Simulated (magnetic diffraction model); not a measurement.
**Which magnetic order? RbCe₂InF₁₁**

Space group C2/m (no. 12), a = 9.6560 Å, b = 7.2850 Å, c = 8.3640 Å, β = 116.40°.

```
site  atom       x       y       z
  4i    Ce  0.9970     1/2  0.7716
  2c    In       0       0     1/2
  2a    Rb       0       0       0
  4i     F  0.2463     1/2  0.3572
  4g     F       0  0.6689       0
  8j     F  0.0154  0.7973  0.3168
  2d     F       0     1/2     1/2
  4i     F  0.2328     1/2  0.8807
```

The compound is invented for this exercise: a known structure type with other elements, its cell scaled to their sizes and not relaxed.

Only Ce is taken to order (form factors of Ce3+); orders and moment sizes are assumed, and not adapted to the symmetry. Radiation: neutrons of λ = 1.594 Å, 2° to 40°; isotropic B of 0.14 Å² (Ce), 0.14 Å² (In), 0.16 Å² (Rb) and 0.25 Å² (F). Simulated constant-wavelength pattern: nuclear and magnetic terms add, the magnetic one as |2.695 fm × Σ f S⊥ exp(2πi Q·r) exp(−B s²)|², summed over all Q at one angle with the factor 1/(sin²θ cos θ). For a modulated order the moment at position r is S exp(−2πi k·r) + c.c., with S = m/2 for a sine wave of amplitude m and S = m(u + iv)/2 for moments turning in a plane, u and v being orthogonal unit vectors in it; the phase factor of the sum at Q = H + k is then exp(2πi H·r). Free-ion form factors, Sears's scattering lengths of 1992, no absorption; a label names one of the reflections at its angle. The strongest nuclear line in the range is 100, and lines under 0.2 are left out.

Above the ordering temperature:

```tsv
2θ (°)	index	I
12.21	(0 0 1)	0.8
16.45	(1 1 0)	4.9
17.47	(1 1 -1)	1.1
19.21	(2 0 -1)	0.8
21.24	(2 0 0)	100.0
24.57	(0 0 2)	0.2
25.28	(0 2 0)	30.1
25.39	(1 1 -2)	70.6
28.16	(0 2 1)	0.2
29.01	(2 0 1)	0.4
31.47	(3 1 -1)	1.1
31.95	(2 2 -1)	1.6
33.15	(3 1 -2)	19.4
33.25	(2 2 0)	24.0
33.52	(1 1 2)	16.4
33.60	(2 0 -3)	11.0
35.36	(2 2 -2)	12.6
35.54	(0 2 2)	8.0
36.13	(1 1 -3)	15.8
37.22	(0 0 3)	20.9
38.85	(2 2 1)	0.5
39.07	(3 1 -3)	2.8
```
(The table stops after 22 lines; 3 more lie at higher angle.)

Below it (cell unchanged):

| 2θ (°) | I |
| --- | --- |
| 2.44 | 76.7 |
| 12.21 | 0.8 |
| 15.92 | 3.9 |
| 16.45 | 4.9 |
| 17.31 | 3.5 |
| 17.47 | 1.1 |
| 19.21 | 0.8 |
| 20.26 | 1.7 |
| 21.24 | 100.0 |
| 22.08 | 0.8 |
| 22.45 | 1.4 |
| 22.85 | 0.8 |
| 23.49 | 1.1 |
| 24.57 | 0.2 |
| 25.28 | 30.1 |
| 25.39 | 70.6 |
| 25.40 | 1.1 |
| 25.94 | 0.5 |
| 27.07 | 0.5 |
| 27.39 | 0.8 |
| 28.16 | 0.2 |
| 29.01 | 0.4 |
| 31.31 | 0.9 |
| 31.47 | 1.1 |
| 31.95 | 1.6 |
| 32.43 | 0.8 |
| 32.61 | 0.8 |
| 33.15 | 19.4 |
| 33.25 | 24.0 |
| 33.52 | 16.4 |
| 33.60 | 11.0 |
| 33.62 | 1.0 |
| 33.81 | 0.6 |
| 34.03 | 0.7 |
| 34.06 | 0.8 |
| 34.34 | 0.5 |
(The table stops after 36 lines; 17 more lie at higher angle.)

**Question.** Find the propagation vector, then choose among these models:
A. moments turning in the plane of [001] and [010], 1.3 μB on Ce; signs + at (0.9970, 1/2, 0.7716), + at (0.0030, 1/2, 0.2284)
B. a sine wave with moments along [010] (amplitudes given), 1.3 μB on Ce; signs + at (0.9970, 1/2, 0.7716), + at (0.0030, 1/2, 0.2284)
C. a sine wave with moments along [001] (amplitudes given), 1.3 μB on Ce; signs + at (0.9970, 1/2, 0.7716), + at (0.0030, 1/2, 0.2284)
D. moments turning in the plane of [100] and [010], 1.3 μB on Ce; signs + at (0.9970, 1/2, 0.7716), + at (0.0030, 1/2, 0.2284)

The new lines index as (0 0 1/5) at 2.44°, (1 1 -1/5) at 15.92°, (1 1 1/5) at 17.31° and (2 0 -1/5) at 20.26°, that is as H ± k with k = (0 0 1/5). Satellites come in pairs about each point of the reciprocal lattice.

Magnetic intensity, observed (below minus above) and for each model:

| 2θ (°) | index | observed | A | B | C | D |
| --- | --- | --- | --- | --- | --- | --- |
| 2.44 | (0 0 1/5) | 76.7 | 76.7 | 64.0 | 12.7 | 128.1 |
| 15.92 | (1 1 -1/5) | 3.9 | 3.9 | 1.1 | 2.8 | 2.9 |
| 17.31 | (1 1 1/5) | 3.5 | 3.5 | 1.1 | 2.4 | 2.8 |
| 20.26 | (2 0 -1/5) | 1.7 | 1.7 | 0.9 | 0.8 | 1.0 |
| 22.08 | (0 0 9/5) | 0.8 | 0.8 | 0.7 | <0.2 | 1.3 |
| 23.49 | (1 1 -9/5) | 1.1 | 1.1 | 0.8 | 0.3 | 1.8 |
| 25.40 | (0 2 1/5) | 1.1 | 1.1 | <0.2 | 1.1 | 1.1 |
| 27.39 | (1 1 -11/5) | 0.8 | 0.8 | 0.6 | <0.2 | 1.4 |

Model A matches.

The structure used: k = (0 0 1/5), moments turning in the plane of [001] and [010], 1.3 μB on Ce; signs + at (0.9970, 1/2, 0.7716), + at (0.0030, 1/2, 0.2284).

[Logs are printed without paths, hosts, clocks, repeated set-up lines and the standing remarks that a program may print on its own settings, such as how far it seeks lower states.]
